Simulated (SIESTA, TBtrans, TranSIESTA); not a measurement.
## Green-function transport: 2 layers of Al in Cu(100), on the host's in-plane sites (partly relaxed at zero bias, lead layers held)

Which level of theory is enough for the transmission of 2 layers of Al in Cu(100), on the host's in-plane sites (partly relaxed at zero bias, lead layers held)? The current runs along the third cell vector; the first and last atoms are layers of the leads.

Calculated with SIESTA 5.4.2, TranSIESTA 5.4.2 and TBtrans 5.4.2; PBE, numerical atomic orbitals (DZP), PseudoDojo norm-conserving files converted to PSML; periodic bulk run, in the first sound run; inputs show where later runs differ.

This is a report of a sequence of runs, with most program output left out.

In doubt: a PseudoDojo file used here is known to give poor structures and forces (steps 3, 4, 5, 6, 7, 8, 9), which bears on pressures, cells, forces and phonons.

### 1. The structure

The cell holds 14 atoms: 12 Cu and 2 Al. Cell: a = 2.574 Å, b = 2.574 Å, c = 26.817 Å, α = 90.0°, β = 90.0°, γ = 90.0°. Regions: left electrode layer, 4 atoms (4 Cu); scattering region, 6 atoms (4 Cu and 2 Al); right electrode layer, 4 atoms (4 Cu). The structure's axis is c.

As a file:

```cif
data_structure
_symmetry_space_group_name_H-M 'P 1'
_symmetry_Int_Tables_number 1
_cell_length_a 2.5739
_cell_length_b 2.5739
_cell_length_c 26.8167
_cell_angle_alpha 90.000
_cell_angle_beta 90.000
_cell_angle_gamma 90.000
_cell_volume 177.66
loop_
_atom_site_label
_atom_site_type_symbol
_atom_site_fract_x
_atom_site_fract_y
_atom_site_fract_z
_atom_site_occupancy
Cu1 Cu 0.00000 0.00000 0.03393 1
Cu2 Cu 0.50000 0.50000 0.10180 1
Cu3 Cu 0.00000 0.00000 0.16967 1
Cu4 Cu 0.50000 0.50000 0.23754 1
Cu5 Cu 0.00000 0.00000 0.30541 1
Cu6 Cu 0.50000 0.50000 0.37327 1
Al7 Al 0.00000 0.00000 0.45360 1
Al8 Al 0.50000 0.50000 0.54640 1
Cu9 Cu 0.00000 0.00000 0.62673 1
Cu10 Cu 0.50000 0.50000 0.69459 1
Cu11 Cu 0.00000 0.00000 0.76246 1
Cu12 Cu 0.50000 0.50000 0.83033 1
Cu13 Cu 0.00000 0.00000 0.89820 1
Cu14 Cu 0.50000 0.50000 0.96607 1
```

### 2. Relaxation with the leads held

The cell was put together by a script, and a conductance hangs on how the channel binds, so the channel relaxes first, in a cell of fixed length. The input lists the atoms that are held; the electrode layers are among them, since they must match the electrode run.

The input, RELAX.fdf:

```
SystemLabel RELAX
NumberOfAtoms 14
NumberOfSpecies 2
%block ChemicalSpeciesLabel
  1 29 Cu
  2 13 Al
%endblock ChemicalSpeciesLabel
LatticeConstant 1.0 Ang
%block LatticeVectors
  2.573869 0.000000 0.000000
  0.000000 2.573869 0.000000
  0.000000 0.000000 26.816698
%endblock LatticeVectors
AtomicCoordinatesFormat Ang
%block AtomicCoordinatesAndAtomicSpecies
  0.000000 0.000000 0.910000 1
  1.286934 1.286934 2.730000 1
  0.000000 0.000000 4.550000 1
  1.286934 1.286934 6.370000 1
  0.000000 0.000000 8.190000 1
  1.286934 1.286934 10.010000 1
  0.000000 0.000000 12.164175 2
  1.286934 1.286934 14.652524 2
  0.000000 0.000000 16.806698 1
  1.286934 1.286934 18.626698 1
  0.000000 0.000000 20.446698 1
  1.286934 1.286934 22.266698 1
  0.000000 0.000000 24.086698 1
  1.286934 1.286934 25.906698 1
%endblock AtomicCoordinatesAndAtomicSpecies
XC.Functional GGA
XC.Authors PBE
PAO.BasisSize DZP
PAO.EnergyShift 0.01 Ry
PAO.SplitNorm 0.15
Mesh.Cutoff 250 Ry
ElectronicTemperature 800 K
Spin non-polarized
MaxSCFIterations 70
SCF.MustConverge true
SCF.DM.Tolerance 0.001
SCF.H.Tolerance 0.01 eV
SCF.Mixer.Method Pulay
SCF.Mixer.Weight 0.05
SCF.Mixer.History 10
WriteMullikenPop 1
%block kgrid.MonkhorstPack
  6 0 0 0.0
  0 6 0 0.0
  0 0 2 0.0
%endblock kgrid.MonkhorstPack
Diag.ParallelOverK true
MD.TypeOfRun Broyden
MD.Steps 16
MD.MaxForceTol 0.08 eV/Ang
MD.MaxDispl 0.15 Ang
Geometry.Must.Converge false
WriteForces true
WriteMDXmol true
%block Geometry.Constraints
  atom [1 -- 4]
  atom [11 -- 14]
%endblock Geometry.Constraints
```

On the command line:

```sh
OMP_NUM_THREADS=1 mpirun -n 4 siesta RELAX.fdf > relax.out
```

It took 5.7 min on 4 MPI ranks of Arm Neoverse V1, shared host; peak memory 0.95 GiB.

The run stopped without converging, so none of its numbers is a property of the system.

One of the self-consistent cycles on the way hit its cap; the geometry one move past that of the least force is carried on.

### 3. One principal layer of the lead

This step: PBE, numerical atomic orbitals (DZP), PseudoDojo norm-conserving files converted to PSML; periodic bulk run (SIESTA 5.4.2).

System of this step: principal layer of the lead. The structure is cubic, space group Fm-3m (No. 225). Conventional cell: a = 3.640 Å, b = 3.640 Å, c = 3.640 Å, α = 90.00°, β = 90.00°, γ = 90.00°. Cu has 12 Cu at 2.57 Å nearest.

First the electrode alone: a periodic run of one principal layer, saved for the self-energies. Its Fermi level is the reference for all that follows.

The input, ELEC.fdf:

```
SystemLabel ELEC
NumberOfAtoms 4
NumberOfSpecies 2
%block ChemicalSpeciesLabel
  1 29 Cu
  2 13 Al
%endblock ChemicalSpeciesLabel
LatticeConstant 1.0 Ang
%block LatticeVectors
  2.573869 0.000000 0.000000
  0.000000 2.573869 0.000000
  0.000000 0.000000 7.280000
%endblock LatticeVectors
AtomicCoordinatesFormat Ang
%block AtomicCoordinatesAndAtomicSpecies
  0.000000 0.000000 0.910000 1
  1.286934 1.286934 2.730000 1
  0.000000 0.000000 4.550000 1
  1.286934 1.286934 6.370000 1
%endblock AtomicCoordinatesAndAtomicSpecies
XC.Functional GGA
XC.Authors PBE
PAO.BasisSize DZP
PAO.EnergyShift 0.01 Ry
PAO.SplitNorm 0.15
Mesh.Cutoff 300 Ry
ElectronicTemperature 300 K
Spin non-polarized
MaxSCFIterations 200
SCF.MustConverge true
SCF.DM.Tolerance 0.0001
SCF.H.Tolerance 0.001 eV
SCF.Mixer.Method Pulay
SCF.Mixer.Weight 0.05
SCF.Mixer.History 10
WriteMullikenPop 1
%block kgrid.MonkhorstPack
  10 0 0 0.0
  0 10 0 0.0
  0 0 14 0.0
%endblock kgrid.MonkhorstPack
Diag.ParallelOverK true
TS.HS.Save true
TS.DE.Save true
```

On the command line:

```sh
OMP_NUM_THREADS=1 mpirun -n 4 siesta ELEC.fdf > dzp.lead.out
```

It took 14 s on 4 MPI ranks; peak memory 0.67 GiB.

Numbers from this step:

```
free energy                                    : -20633.3220 eV
Fermi energy                                   : -1.046 eV
orbitals                                       : 76
largest coupling past the next principal layer : 0 eV
```

SIESTA lists orbital radii in bohr. The longest on the lead's atoms, 6.29 bohr, is 3.33 Å, so two such orbitals overlap up to 6.66 Å; the nearest atoms of layers two apart are 9.28 Å apart. The projectors of the pseudopotentials let the Hamiltonian reach a little farther than the overlap.

A principal layer may touch only the next one. The stored Hamiltonian has no element past the next layer.

### 4. The junction at zero bias

This step: PBE, numerical atomic orbitals (DZP), PseudoDojo norm-conserving files converted to PSML; open system by non-equilibrium Green functions (TranSIESTA 5.4.2).

System of this step: 2 layers of Al in Cu(100), on the host's in-plane sites as built, then partly relaxed. The cell holds 14 atoms: 12 Cu and 2 Al. Its edges and angles: a = 2.574 Å, b = 2.574 Å, c = 26.817 Å, α = 90.0°, β = 90.0°, γ = 90.0°. Regions: left electrode layer, 4 atoms (4 Cu); scattering region, 6 atoms (4 Cu and 2 Al); right electrode layer, 4 atoms (4 Cu). The structure's axis is c.

Now the junction itself. A periodic cycle gives a start, then the density is found from Green functions with open boundaries, summed on a complex contour that starts below the deepest valence shell.

The input, DEV.fdf:

```
SystemLabel DEV
NumberOfAtoms 14
NumberOfSpecies 2
%block ChemicalSpeciesLabel
  1 29 Cu
  2 13 Al
%endblock ChemicalSpeciesLabel
LatticeConstant 1.0 Ang
%block LatticeVectors
  2.573869 0.000000 0.000000
  0.000000 2.573869 0.000000
  0.000000 0.000000 26.816698
%endblock LatticeVectors
AtomicCoordinatesFormat Ang
%block AtomicCoordinatesAndAtomicSpecies
  0.000000 0.000000 0.910000 1
  1.286934 1.286934 2.730000 1
  0.000000 0.000000 4.550000 1
  1.286934 1.286934 6.370000 1
  0.000000 0.000000 8.191225 1
  1.286934 1.286934 10.138176 1
  0.000000 0.000000 12.102962 2
  1.286934 1.286934 14.713720 2
  0.000000 0.000000 16.678540 1
  1.286934 1.286934 18.625475 1
  0.000000 0.000000 20.446698 1
  1.286934 1.286934 22.266698 1
  0.000000 0.000000 24.086698 1
  1.286934 1.286934 25.906698 1
%endblock AtomicCoordinatesAndAtomicSpecies
XC.Functional GGA
XC.Authors PBE
PAO.BasisSize DZP
PAO.EnergyShift 0.01 Ry
PAO.SplitNorm 0.15
Mesh.Cutoff 300 Ry
ElectronicTemperature 300 K
Spin non-polarized
MaxSCFIterations 200
SCF.MustConverge true
SCF.DM.Tolerance 0.002
SCF.H.Tolerance 0.03 eV
TS.SCF.DM.Tolerance 0.0001
TS.SCF.H.Tolerance 2.205e-04 Ry
SCF.Mixer.Method Pulay
SCF.Mixer.Weight 0.05
SCF.Mixer.History 10
WriteMullikenPop 1
%block kgrid.MonkhorstPack
  10 0 0 0.0
  0 10 0 0.0
  0 0 2 0.0
%endblock kgrid.MonkhorstPack
%block TS.Elecs
  Left
  Right
%endblock TS.Elecs
%block TS.Elec.Left
  HS ELEC.TSHS
  DM-init bulk
  chemical-potential Left
  semi-inf-direction -A3
  electrode-position 1
  bulk true
  Eta 0.0001 eV
  Out-of-core true
  tbt.Out-of-core false
%endblock TS.Elec.Left
%block TS.Elec.Right
  HS ELEC.TSHS
  DM-init bulk
  chemical-potential Right
  semi-inf-direction +A3
  electrode-position end -1
  bulk true
  Eta 0.0001 eV
  Out-of-core true
  tbt.Out-of-core false
%endblock TS.Elec.Right
%block TS.ChemPots
  Left
  Right
%endblock TS.ChemPots
%block TS.ChemPot.Left
  mu V/2
  contour.eq
    begin
      C-Left
      T-Left
    end
%endblock TS.ChemPot.Left
%block TS.Contour.C-Left
  part circle
  from -130.0 eV + V/2 to -10 kT + V/2
  points 40
  method g-legendre
%endblock TS.Contour.C-Left
%block TS.Contour.T-Left
  part tail
  from prev to inf
  points 10
  method g-fermi
%endblock TS.Contour.T-Left
%block TS.ChemPot.Right
  mu -V/2
  contour.eq
    begin
      C-Right
      T-Right
    end
%endblock TS.ChemPot.Right
%block TS.Contour.C-Right
  part circle
  from -130.0 eV - V/2 to -10 kT - V/2
  points 40
  method g-legendre
%endblock TS.Contour.C-Right
%block TS.Contour.T-Right
  part tail
  from prev to inf
  points 10
  method g-fermi
%endblock TS.Contour.T-Right
TS.Elecs.Neglect.Principal true
TS.Contours.Eq.Pole 2.5 eV
%block TS.Contours.nEq
  neq
%endblock TS.Contours.nEq
%block TS.Contour.nEq.neq
  part line
  from -|V|/2 - 5 kT to |V|/2 + 5 kT
  delta 0.02 eV
  method mid-rule
%endblock TS.Contour.nEq.neq
Diag.ParallelOverK true
SaveElectrostaticPotential true
DM.UseSaveDM true
SolutionMethod transiesta
TS.Voltage 0 eV
TS.SCF.dQ.Converge false
TS.Contours.nEq.Eta 0.005 eV
```

On the command line:

```sh
OMP_NUM_THREADS=1 mpirun -n 4 siesta DEV.fdf > dzp.scf0.out
```

Run time: 3.1 min. Hardware: 4 MPI ranks; peak memory 0.93 GiB.

This step gave:

```yaml
orbitals: 254
excess_charge_of_the_open_region: 6.99e-4 e
```

The open region is not held to a fixed charge; it ends 7.0e-4 electron over neutrality, which is small.

### 5. Transmission at zero bias

This step: PBE, numerical atomic orbitals (DZP), PseudoDojo norm-conserving files converted to PSML; open system by non-equilibrium Green functions (TBtrans 5.4.2).

With the Hamiltonian fixed, the transmission follows on an energy grid along the real axis; no further self-consistency is needed.

The input, TBT.fdf:

```
TS.Voltage 0 eV
%block TBT.k
  20 0 0 0.0
  0 20 0 0.0
  0 0 1 0.0
%endblock TBT.k
%block TBT.Contour.line
  from -0.62 eV to 0.62 eV
  delta 0.04 eV
  method mid-rule
%endblock TBT.Contour.line
TBT.T.Bulk true
TBT.DOS.Gf true
TBT.T.Eig 0
TBT.Elecs.Eta 0.0001 eV
%include DEV.fdf
```

On the command line:

```sh
OMP_NUM_THREADS=1 mpirun -n 4 tbtrans TBT.fdf > dzp.tbt0.out
```

Run time: 91 s. Hardware: 4 MPI ranks; peak memory 0.18 GiB.

This step gave:

```yaml
transmission_at_the_fermi_level: 0.7159
open_channels_of_the_lead: 0.8922
conductance: 0.7236 G₀
conductance_per_area: 8.46e14 S/m²
```

One spin. Table of transmission by energy, zero at the Fermi level:

```csv
energy (eV),transmission
-0.600,0.633
-0.560,0.639
-0.520,0.643
-0.480,0.640
-0.440,0.630
-0.400,0.630
-0.360,0.647
-0.320,0.671
-0.280,0.688
-0.240,0.694
-0.200,0.679
-0.160,0.689
-0.120,0.710
-0.080,0.724
-0.040,0.728
0.000,0.716
0.040,0.720
0.080,0.751
0.120,0.768
0.160,0.764
0.200,0.772
0.240,0.781
0.280,0.781
0.320,0.776
0.360,0.795
0.400,0.808
0.440,0.811
0.480,0.807
0.520,0.790
0.560,0.764
0.600,0.752
```

At the mean Fermi level; k in fractions of b1, b2. Transmission by k, the first 40 of 202 rows:

```csv
k1,k2,weight,t
-0.45,0,0.005,0.9197
-0.4,0,0.005,0.998
-0.35,0,0.005,0.6399
-0.3,0,0.005,0.9296
-0.25,0,0.005,0.875
-0.2,0,0.005,0.8182
-0.15,0,0.005,0.736
-0.1,0,0.005,0.6313
-0.05,0,0.005,0.532
0,0,0.0025,0.4918
0.5,0,0.0025,1.42e-11
-0.45,0.05,0.005,0.8989
-0.4,0.05,0.005,0.9987
-0.35,0.05,0.005,0.6639
-0.3,0.05,0.005,0.936
-0.25,0.05,0.005,0.885
-0.2,0.05,0.005,0.8307
-0.15,0.05,0.005,0.7532
-0.1,0.05,0.005,0.6571
-0.05,0.05,0.005,0.5689
0,0.05,0.005,0.532
0.05,0.05,0.005,0.5689
0.1,0.05,0.005,0.6571
0.15,0.05,0.005,0.7532
0.2,0.05,0.005,0.8307
0.25,0.05,0.005,0.885
0.3,0.05,0.005,0.936
0.35,0.05,0.005,0.6639
0.4,0.05,0.005,0.9987
0.45,0.05,0.005,0.8989
0.5,0.05,0.005,4.21e-11
-0.45,0.1,0.005,0.877
-0.4,0.1,0.005,0.9961
-0.35,0.1,0.005,0.7003
-0.3,0.1,0.005,0.9507
-0.25,0.1,0.005,0.9096
-0.2,0.1,0.005,0.8635
-0.15,0.1,0.005,0.7985
-0.1,0.1,0.005,0.722
-0.05,0.1,0.005,0.6571
```

Mulliken DOS an atom, one spin over height of the atomic layer and energy from the Fermi level.

Ten even steps from '_' (0.108 states/eV) to '@' (0.266 states/eV), each cell a mean:
```
....@@@@....
::::****::::
....----....
..__::::__..
....++++....
__..++++..__
____::::____
____::::____
____----____
____====____
__..@@@@..__
....++++....
..__----__..
..__====__..
__..++++..__
==::####::==
::::####::::
..::%%%%::..
..::****::..
....====....
::::====::::
------------
```
Columns: height of the atomic layer (Å) from 8.19 to 18.6 (not evenly spaced); rows upwards: energy from the Fermi level (eV) from -0.6 to 0.6.

One spin. Open channels of the lead against energy, zero at the Fermi level:

```csv
energy (eV),open channels of the lead
-0.600,0.832
-0.560,0.852
-0.520,0.852
-0.480,0.862
-0.440,0.862
-0.400,0.882
-0.360,0.882
-0.320,0.882
-0.280,0.882
-0.240,0.882
-0.200,0.852
-0.160,0.852
-0.120,0.892
-0.080,0.892
-0.040,0.912
0.000,0.892
0.040,0.892
0.080,0.892
0.120,0.912
0.160,0.912
0.200,0.912
0.240,0.912
0.280,0.932
0.320,0.952
0.360,0.952
0.400,0.952
0.440,0.952
0.480,0.952
0.520,0.952
0.560,0.972
0.600,0.972
```

One spin; device region. The density of states, device by energy, zero at the Fermi level; read off at these points:

```csv
energy (eV),"density of states, device (states/eV)"
-0.600,0.947
-0.560,0.925
-0.480,0.886
-0.440,0.922
-0.360,1.06
-0.320,1.04
-0.240,1.14
-0.200,0.837
-0.160,0.827
-0.080,0.793
-0.040,0.893
0.000,0.895
0.040,1.09
0.080,0.812
0.160,0.801
0.200,0.749
0.240,0.722
0.320,0.950
0.360,0.939
0.440,0.787
0.480,0.836
0.560,1.02
0.600,1.10
```

The conductance is 0.724 G0. By hand: With G0 = 2e²/h = 77.48 µS, G = 0.724 × 77.48 µS = 56.1 µS, a resistance of 17.8 kΩ a cell. Per area that is a resistance of 0.00118 Ω µm², or 0.228 fΩ m² once the contact resistance of the lead's 0.8969 channels (thermal mean) is taken off.

### 6. Self-consistent junction, 0 V, case periodic cell

This step: PBE, numerical atomic orbitals (DZP), PseudoDojo norm-conserving files converted to PSML; periodic run of the junction (SIESTA 5.4.2).

Changed here: periodic cell. A periodic run needs no contour and no self-energies in its cycle; at zero bias it agrees with the open one where the leads screen well.

DEV.fdf: that of step 4 with these lines changed.

```diff
@@ -40,6 +40,4 @@
 SCF.MustConverge true
-SCF.DM.Tolerance 0.002
-SCF.H.Tolerance 0.03 eV
-TS.SCF.DM.Tolerance 0.0001
-TS.SCF.H.Tolerance 2.205e-04 Ry
+SCF.DM.Tolerance 0.0001
+SCF.H.Tolerance 0.001 eV
 SCF.Mixer.Method Pulay
@@ -137,5 +135,3 @@
 DM.UseSaveDM true
-SolutionMethod transiesta
-TS.Voltage 0 eV
-TS.SCF.dQ.Converge false
-TS.Contours.nEq.Eta 0.005 eV
+SolutionMethod diagon
+TS.HS.Save true
```

On the command line:

```sh
OMP_NUM_THREADS=1 mpirun -n 4 siesta DEV.fdf > periodic.scf0.out
```

It took 92 s on 4 MPI ranks; peak memory 0.93 GiB.

Counted from each run's Fermi level, the end layer's on-site energies lie 0.0077 eV from those of the bulk electrode, a small step on average.

### 7. Transmission at zero bias, case periodic cell

This step: PBE, numerical atomic orbitals (DZP), PseudoDojo norm-conserving files converted to PSML; Hamiltonian of the periodic cell between leads' self-energies (TBtrans 5.4.2).

TBT.fdf: that of step 5 with these lines changed.

```diff
@@ -1,2 +1,3 @@
 TS.Voltage 0 eV
+TBT.HS DEV.TSHS
 %block TBT.k
```

On the command line:

```sh
OMP_NUM_THREADS=1 mpirun -n 4 tbtrans TBT.fdf > periodic.tbt0.out
```

It took 91 s on 4 MPI ranks; peak memory 0.19 GiB.

One spin. The transmission by energy, zero at the Fermi level:

energy (eV), transmission and a bar from the least value:
```
   -0.600      0.631 
   -0.560      0.640 ##
   -0.520      0.644 ##
   -0.480      0.639 ##
   -0.440      0.630 
   -0.400      0.630 
   -0.360      0.648 ###
   -0.320      0.673 #######
   -0.280      0.689 ##########
   -0.240      0.692 ##########
   -0.200      0.679 ########
   -0.160      0.691 ##########
   -0.120      0.711 #############
   -0.080      0.723 ###############
   -0.040      0.726 ################
    0.000      0.714 ##############
    0.040      0.724 ###############
    0.080      0.753 ####################
    0.120      0.767 #######################
    0.160      0.764 ######################
    0.200      0.773 ########################
    0.240      0.781 #########################
    0.280      0.780 #########################
    0.320      0.773 ########################
    0.360      0.796 ###########################
    0.400      0.808 #############################
    0.440      0.812 ##############################
    0.480      0.809 ##############################
    0.520      0.792 ###########################
    0.560      0.765 ######################
    0.600      0.750 ####################
```

The conductance is 0.724 G0, within 0.5 % of that of the case PBE, DZP. Per area that is a resistance of 0.00118 Ω µm², or 0.228 fΩ m² once the contact resistance of the lead's 0.8969 channels (thermal mean) is taken off.

### 8. The junction at zero bias, case basis SZP, periodic cell

This step: PBE, numerical atomic orbitals (SZP), PseudoDojo norm-conserving files converted to PSML; periodic run of the junction (SIESTA 5.4.2).

Changed here: basis SZP, periodic cell. A smaller basis is cheaper as a rule and a larger one more complete; the conductance shows what that is worth. The electrode was run again at this level first.

DEV.fdf: that of step 6 with these lines changed.

```diff
@@ -32,3 +32,3 @@
 XC.Authors PBE
-PAO.BasisSize DZP
+PAO.BasisSize SZP
 PAO.EnergyShift 0.01 Ry
```

On the command line:

```sh
OMP_NUM_THREADS=1 mpirun -n 4 siesta DEV.fdf > szp.scf0.out
```

It took 45 s on 4 MPI ranks; peak memory 0.85 GiB.

Counted from each run's Fermi level, the end layer's on-site energies lie 0.0052 eV from those of the bulk electrode, a small step on average. The largest force on an atom between the electrode layers is 0.43 eV/Å.

### 9. T(E) at 0 V, case basis SZP, periodic cell

This step: PBE, numerical atomic orbitals (SZP), PseudoDojo norm-conserving files converted to PSML; Hamiltonian of the periodic cell between leads' self-energies (TBtrans 5.4.2).

TBT.fdf is that of step 7.

On the command line:

```sh
OMP_NUM_THREADS=1 mpirun -n 4 tbtrans TBT.fdf > szp.tbt0.out
```

Run time: 33 s. Hardware: 4 MPI ranks; peak memory 0.19 GiB.

One spin. The transmission by energy, zero at the Fermi level:

```csv
energy (eV),transmission
-0.600,0.655
-0.560,0.648
-0.520,0.640
-0.480,0.635
-0.440,0.638
-0.400,0.657
-0.360,0.684
-0.320,0.693
-0.280,0.688
-0.240,0.684
-0.200,0.706
-0.160,0.720
-0.120,0.727
-0.080,0.731
-0.040,0.723
0.000,0.736
0.040,0.754
0.080,0.765
0.120,0.766
0.160,0.777
0.200,0.784
0.240,0.783
0.280,0.767
0.320,0.796
0.360,0.808
0.400,0.815
0.440,0.818
0.480,0.810
0.520,0.783
0.560,0.763
0.600,0.733
```

The conductance is 0.740 G0, 2.2 % over that of the case PBE, DZP. Per area that is a resistance of 0.00116 Ω µm², or 0.213 fΩ m² once the contact resistance of the lead's 0.9071 channels (thermal mean) is taken off.

### 10. The junction at zero bias, case functional LDA, periodic cell

This step: LDA, numerical atomic orbitals (DZP), PseudoDojo norm-conserving files converted to PSML; periodic run of the junction (SIESTA 5.4.2).

Changed here: functional LDA, periodic cell. The functional moves the levels of the channel against the Fermi level. The electrode was run again at this level first.

DEV.fdf: that of step 8 with these lines changed.

```diff
@@ -30,5 +30,5 @@
 %endblock AtomicCoordinatesAndAtomicSpecies
-XC.Functional GGA
-XC.Authors PBE
-PAO.BasisSize SZP
+XC.Functional LDA
+XC.Authors PW92
+PAO.BasisSize DZP
 PAO.EnergyShift 0.01 Ry
```

On the command line:

```sh
OMP_NUM_THREADS=1 mpirun -n 4 siesta DEV.fdf > lda.scf0.out
```

The job ended after 81 s (4 MPI ranks; peak memory 0.93 GiB).

Counted from each run's Fermi level, the end layer's on-site energies lie 0.0053 eV from those of the bulk electrode, a small step on average.

(Continued in part 2 of 2.)

[Logs are printed without paths, hosts, clocks, repeated set-up lines and the standing remarks that a program may print on its own settings, such as how far it seeks lower states.]

[Hosts, paths, dates, database ids (printed as entryN), source tags and the programs' standing remarks are cut or masked in the printed files.]
